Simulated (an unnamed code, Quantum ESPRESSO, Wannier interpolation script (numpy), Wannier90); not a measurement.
# Spin Hall response of honeycomb sheet of PBi

How well does honeycomb sheet of PBi turn a charge current into a spin current?

Method: PBE, plane waves, spinors with spin–orbit coupling; Wannier interpolation on the unnamed code's states.

## (1) Set-up

The cell holds 2 atoms: 1 P and 1 Bi. Its edges and angles: a = 3.692 Å, b = 3.692 Å, c = 14.400 Å, α = 90.0°, β = 90.0°, γ = 120.0°. own sheet built from covalent radii, 13 A of vacuum; start for a relaxation. Vacuum lies along c.

 

## (2) Coarse relaxation

The built sheet is only a guess, so atoms and in-plane cell are relaxed first, cheaply: no spin–orbit coupling and a coarse mesh. The height of the cell is held.

input.yaml reads:

```yaml
crystal:
  lattice:
    - [3.691544, 0.0, 0.0]
    - [-1.845772, 3.196971, 0.0]
    - [0.0, 0.0, 14.4]
  atoms:
    - { symbol: P, position: [0.33333333, 0.66666667, 0.54861111] }
    - { symbol: Bi, position: [0.66666667, 0.33333333, 0.45138889] }
kpoints:
  mp_grid: { grid: [5, 5, 1] }
scf:
  occupations: { method: fermi_dirac, width: 0.05 }
  max_iter: 100
hamiltonian:
  xc: pbe
relax:
  adjacent_minimum: "off"
  f_tol: 0.05
  max_steps: 40
  cell: { fix: [c, alpha, beta] }
```

Command:

```console
dft run input.yaml --threads 4 --pin off --max-ram 10240MiB --backend cpu --events-out ev --progress --plain --runs-dir out
```

Numbers of over 12 decimals in the logs are rounded to 6 here.

Output:

```text
Engine: dft, x86_64-unknown-linux-gnu
Pseudopotentials: kind: paw
Pseudopotential: P, paw, valence charge 5, recommended cutoff 420 eV (normal), P.paw
Pseudopotential: Bi, paw, valence charge 15, recommended cutoff 420 eV (normal), Bi.paw
Functional definition: PBE
  parameter kappa = 0.804
  parameter beta = 0.066725
  exchange = pbe_x(kappa = kappa, mu = beta*pi^2/3)
[...]
--- Relaxed structure (5 steps of the walk, 5 accepted, 1 SCFs on fresh bases) ---
  F+E_penalty+E_count = -13151.73700718 eV   max|allowed force component| = 2.310e-3 eV/Å   (the final SCF, on the basis selected at the relaxed cell)
  cell:  # Å, volume = 188.8040 Å³
    - [3.890981, 0.0, 0]
    - [-1.945490, 3.369688, 0]
    - [0, 0, 14.4]
  atoms:
    - { symbol: P, position: [0.333333, 0.666667, 0.551055] }
    - { symbol: Bi, position: [0.666667, 0.333333, 0.448945] }
[key lines of the parts left out:]
SCF converged after 8 iterations
Free energy (F): -13151.737007 eV
Fermi energy:    -0.619315 eV
P = ⅓ Tr σ = -0.0027 GPa (-0.027 kbar)
```

It took 4 s on 4 threads of Intel Xeon Platinum 8375C at 2.90GHz (Ice Lake), shared host; peak memory 0.47 GiB.

Step by step:

| step | energy less that of the first step (eV) | largest force component (eV/Å) | pressure (GPa) | volume (Å³) |
| --- | --- | --- | --- | --- |
| 1 | 0.0000 | 1.7413 | 3.06 | 169.95 |
| 2 | -0.1205 | 1.4163 | -0.85 | 183.99 |
| 3 | -0.2302 | 0.0421 | -0.29 | 193.31 |
| 4 | -0.2358 | 0.0147 | -0.08 | 189.79 |
| 5 | -0.2362 | 0.0017 | -0.01 | 188.80 |
| 6* | -0.2377 | 0.0023 | 0.00 | 188.80 |

Relaxation steps marked * repeat the geometry before them on a plane-wave basis chosen anew for their cell, so energy and pressure can jump there.

The run keeps the 6 symmetry operations that it works with, so distortions that break them were not tested.

| cell as run | before | after | change |
| --- | --- | --- | --- |
| a (Å) | 3.692 | 3.891 | +5.4 % |
| b (Å) | 3.692 | 3.891 | +5.4 % |

The atoms that moved most (Å, along periodic axes as changes of fractional coordinates times the final cell, across vacuum about the mean position):

| atom | dx | dy | dz | length |
| --- | --- | --- | --- | --- |
| P1 | 0.000 | 0.000 | 0.035 | 0.035 |
| Bi2 | 0.000 | 0.000 | -0.035 | 0.035 |

Final coordinates:

```
P Bi
1.0
     3.89098    0.00000    0.00000
    -1.94549    3.36969    0.00000
     0.00000    0.00000   14.40000
P Bi
1 1
Direct
  0.33333 0.66667 0.55106
  0.66667 0.33333 0.44894
```

## (3) Relaxation

A finer mesh and a tighter force limit carry the relaxation on; a new start also renews the basis for the changed cell.

input.yaml reads:

```yaml
crystal:
  lattice:
    - [3.8909805874, 0.0, 0.0]
    - [-1.9454902937, 3.3696880343, 0.0]
    - [0.0, 0.0, 14.4]
  atoms:
    - { symbol: P, position: [0.3333333333, 0.6666666667, 0.5510554843] }
    - { symbol: Bi, position: [0.6666666667, 0.3333333333, 0.4489445157] }
kpoints:
  mp_grid: { grid: [7, 7, 1] }
scf:
  occupations: { method: fermi_dirac, width: 0.05 }
  max_iter: 100
hamiltonian:
  xc: pbe
relax:
  adjacent_minimum: "off"
  f_tol: 0.01
  max_steps: 60
  cell: { fix: [c, alpha, beta] }
```

Output:

```text
[...]
Crystal: 2 atoms, lattice volume = 188.804 Å³
Basis set: ecut = 420 eV, 3733 PW (Γ), exchange–correlation on 54×54×200 points (8 copies of the dense FFT grid, shifted against one another)
Bands: 14, of which v1, the nominal top of the filled ones, is band 10 counted from 1 (9 counted from 0)
Symmetry: 6 space group operations
[...]
k-points: 8 of 49 (time reversal used)
[...]
-0.000000       0.006824       0.000000
        0.000000       0.000000      -0.003833
  P = ⅓ Tr σ = 0.0033 GPa (0.033 kbar)
--- Relaxed structure (3 steps of the walk, 3 accepted, 1 SCFs on fresh bases) ---
[...]
cell:  # Å, volume = 188.0403 Å³
    - [3.883103, 0.0, 0]
    - [-1.941552, 3.362866, 0]
    - [0, 0, 14.4]
  atoms:
    - { symbol: P, position: [0.333333, 0.666667, 0.551162] }
    - { symbol: Bi, position: [0.666667, 0.333333, 0.448838] }
[key lines of the parts left out:]
SCF converged after 6 iterations
Free energy (F): -13151.771478 eV
Fermi energy:    -0.599556 eV
```

The job ended after 2.1 s (4 threads; peak memory 0.48 GiB; 7 s of CPU time).

Relaxation path:

| step | energy less that of the first step (eV) | largest force component (eV/Å) | pressure (GPa) | volume (Å³) |
| --- | --- | --- | --- | --- |
| 1 | 0.0000 | 0.0072 | -0.04 | 188.80 |
| 2 | -0.0001 | 0.0413 | -0.03 | 188.02 |
| 3 | -0.0002 | 0.0044 | 0.00 | 188.04 |
| 4* | -0.0001 | 0.0044 | 0.00 | 188.04 |

Relaxation steps marked * repeat the geometry before them on a plane-wave basis chosen anew for their cell, so energy and pressure can jump there.

The run keeps the 6 symmetry operations that it works with, so distortions that break them were not tested.

| cell as run | before | after | change |
| --- | --- | --- | --- |
| a (Å) | 3.891 | 3.883 | -0.2 % |
| b (Å) | 3.891 | 3.883 | -0.2 % |

Final coordinates:

```xyz
2
Lattice="3.8831 0.0000 0.0000 -1.9416 3.3629 0.0000 0.0000 0.0000 14.4000" Properties=species:S:1:pos:R:3
P     0.0000    2.2419    7.9367
Bi    1.9416    1.1210    6.4633
```

The relaxations use PAW potentials, the runs below norm-conserving ones.

## (4) The state with spin–orbit coupling

A spin Hall current needs spin–orbit coupling here, so the states are spinors from the start. The run fixes the density and the energy scale for the windows of the Wannier step. A path through the zone is solved too, as a test for the model.

input.yaml reads:

```yaml
crystal:
  lattice:
    - [3.8831031425, 0.0, 0.0]
    - [-1.9415515712, 3.3628659669, 0.0]
    - [0.0, 0.0, 14.4]
  atoms:
    - { symbol: P, position: [0.3333333333, 0.6666666667, 0.5511622607] }
    - { symbol: Bi, position: [0.6666666667, 0.3333333333, 0.4488377393] }
kpoints:
  mp_grid: { grid: [6, 6, 1] }
  band_path:
    path:
      - [0.0, 0.0, 0.0]
      - [0.5, 0.0, 0.0]
      - [0.3333333333, 0.3333333333, 0.0]
      - [0.0, 0.0, 0.0]
    npoints: 15
scf:
  occupations: { method: fermi_dirac, width: 0.05 }
  n_extra_bands: 8
  max_iter: 120
hamiltonian:
  xc: pbe
  pseudopotentials: { kind: nc_fr }
magnetization:
  noncollinear: true
  spin_orbit: true
basis:
  ecutwfc: 720.0
output:
  write_bands: true
  eigenvalues: true
checkpoint:
  write: ck
```

Output:

```text
Warning: basis.ecutwfc = 720 eV is below the records' recommended 897.975746 eV, and the density's cutoff is lower with it unless basis.ecutrho_ratio is high enough to keep the records' density cutoff: compare with a run at a higher cutoff
[...]
non-collinear run that drives no moment, with spin-orbit: no starting moment large enough to seed its density (crystal.atoms[].spin), no starting occupations that ask for one, no magnetisation constraint and no magnetic field, so the semilocal B_xc is pinned to zero
Crystal: 2 atoms, lattice volume = 188.040 Å³
Basis set: ecut = 720 eV, 8301 PW (Γ)
Bands: 28, of which v1, the nominal top of the filled ones, is band 20 counted from 1 (19 counted from 0)
Symmetry: 6 space group operations + 6 with time reversal
[...]
k-points: 7 of 36 (time reversal used)
Projection manifold: j_resolved (fully-relativistic pseudo-atomic orbitals)
[...]
SCF iter   1: F=—  HF=-2409.906038 eV  |F-HF|=—  |Δ(HF+E_count)|=         —  Δρ=1.78e-2  dr2=2.03e0  dr2_m=0.00e0 (ungated)  ethr=3.10e-3  |M|=0.00e0 ∫|m|=0.00e0 μB  |m|>n=0.0e0 m-floor=0.0e0 τ_xc=0.0e0  β_m=0.30  ⟨swp⟩=13.3  Hψ=1486  notcnv=0  defer=4
[...]
SCF iter   8: F=-2409.568097 eV  HF=-2409.568097 eV  |F-HF|=2.95e-8  |Δ(HF+E_count)|=   3.22e-7  Δρ=7.32e-6  dr2=5.17e-8  dr2_m=0.00e0 (ungated)  ethr=5.00e-10  |M|=0.00e0 ∫|m|=0.00e0 μB  |m|>n=0.0e0 m-floor=0.0e0 τ_xc=0.0e0  ⟨swp⟩=14.7  Hψ=974  notcnv=0
SCF 1 converged in 8 iterations: F = -2409.568097 eV  dr2 = 5.17e-8
NSCF: frozen V_eff on 46 k-points
SCF converged after 8 iterations
Magnetization: |M| = 0.0000 μB,  M = (+0.0000, +0.0000, +0.0000) μB
Absolute magnetization: 0.0000 μB (∫|m|)
  site 0: m = (+0.0000, +0.0000, +0.0000) μB, |m| = 0.0000 μB  (R = 1.11 Å)
  site 1: m = (+0.0000, +0.0000, +0.0000) μB, |m| = 0.0000 μB  (R = 1.11 Å)
Free energy (F): -2409.568097 eV
[...]
Internal energy: -2409.568096 eV  (E = F + TS)
E sigma→0 (E₀):  -2409.568096 eV
Entropy (-TS):   -0.000001 eV (-0.000 meV/atom)
Fermi energy:    -0.549105 eV
[...]
--- Band table (eV; the first three rows and the last of 7) ---
  k-point 0: bands = [... 16 lower, -1.3205, -1.3205, -1.1114, -1.1114, 0.0909, 0.0909, 1.7098, 1.7098, ... 4 higher]
  k-point 1: bands = [... 16 lower, -2.1628, -1.8468, -1.4491, -1.4053, 0.5653, 0.7590, 1.6178, 2.3313, ... 4 higher]
  k-point 2: bands = [... 16 lower, -2.8468, -2.5430, -1.9439, -1.7355, 0.0782, 0.4373, 1.8780, 2.4860, ... 4 higher]
  k-point 6: bands = [... 16 lower, -3.6117, -2.8627, -2.8338, -2.6873, 0.4512, 0.9195, 2.0501, 2.7398, ... 4 higher]
```

The job ended after 12 s (4 threads; peak memory 1.2 GiB; 48 s of CPU time).

The column dr2 measures how far the density is from self-consistency, as an energy; F and HF (Harris–Foulkes) agree once it is small.

Numbers from this step:

```yaml
fermi_energy: -0.5491 eV
gap_the_smaller_of_mesh_and_path: 1.178 eV
```

The run, held to time reversal, converged; its Fermi energy lies at -0.55 eV on this program's zero.

The cutoff lies under the one recommended for these potentials, to save time; total energies need not be converged at it.

## (5) Topological invariants

The run restarts from the converged density, follows the filled states over planes of the zone, and reads parities where the symmetry of the state allows it.

input.yaml, the sections that differ from step 4:

```yaml
kpoints:
  mp_grid: { grid: [6, 6, 1] }
checkpoint:
  read: ck
output:
  topological_invariants: true
# crystal, scf, hamiltonian, magnetization, basis: as in step 4
```

Output:

```text
[...]
Crystal: 2 atoms, lattice volume = 188.040 Å³
Basis set: ecut = 720 eV, 8301 PW (Γ)
Bands: 28, of which v1, the nominal top of the filled ones, is band 20 counted from 1 (19 counted from 0)
Symmetry: 6 space group operations + 6 with time reversal
[...]
k-points: 7 of 36 (time reversal used)
[...]
--- Topological invariants of the lowest 20 bands, as many as the electrons (of this functional, at the state reached) ---
  two sampled axes: the sheet's index is ν = 0
  bands 20 and 21 are separated throughout the plane, as estimated from the states at the SCF's k-points
  smallest direct gap kept (no minimum is searched for): 1.2023 eV, known to 7.9e-4 eV, at k = (0.0000, 0.0000, 0.0000) in reciprocal vectors
  plane       ν
  k3 = 0      0
[key lines of the parts left out:]
Converged-ψ floor refinement (derivative, response, wavefunction or occupation consumer): ⟨swp⟩=7.0  Hψ=1678  notcnv=0
SCF converged after 3 iterations
Magnetization: |M| = 0.0000 μB,  M = (+0.0000, +0.0000, +0.0000) μB
Free energy (F): -2409.568097 eV
Fermi energy:    -0.549195 eV
```

Run time: 8.6 s. Hardware: 4 threads; peak memory 1.2 GiB; 32 s of CPU time.

Planes of the zone:

| normal | place | result |
| --- | --- | --- |
| b3 | centre | ν = 0 |

The Z₂ index is 0: no edge states are protected by time reversal.

(Continued in part 2 of 2.)

[Logs and program files are shortened in this print: banners, set-up blocks, solver, clock and traceback lines can be left out without a mark of their own.]

[Logs are printed without paths, hosts, clocks, repeated set-up lines and the standing remarks that a program may print on its own settings, such as how far it seeks lower states.]

[Hosts, paths, dates, database ids (printed as entryN), source tags and the programs' standing remarks are cut or masked in the printed files.]

[Where a cell is said to come from a database of computed structures, the database is the Materials Project.]

[Lattice constants of own cells that a recipe calls measured were typed without a cited source.]

[This study's Quantum ESPRESSO runs used version 7.5.]
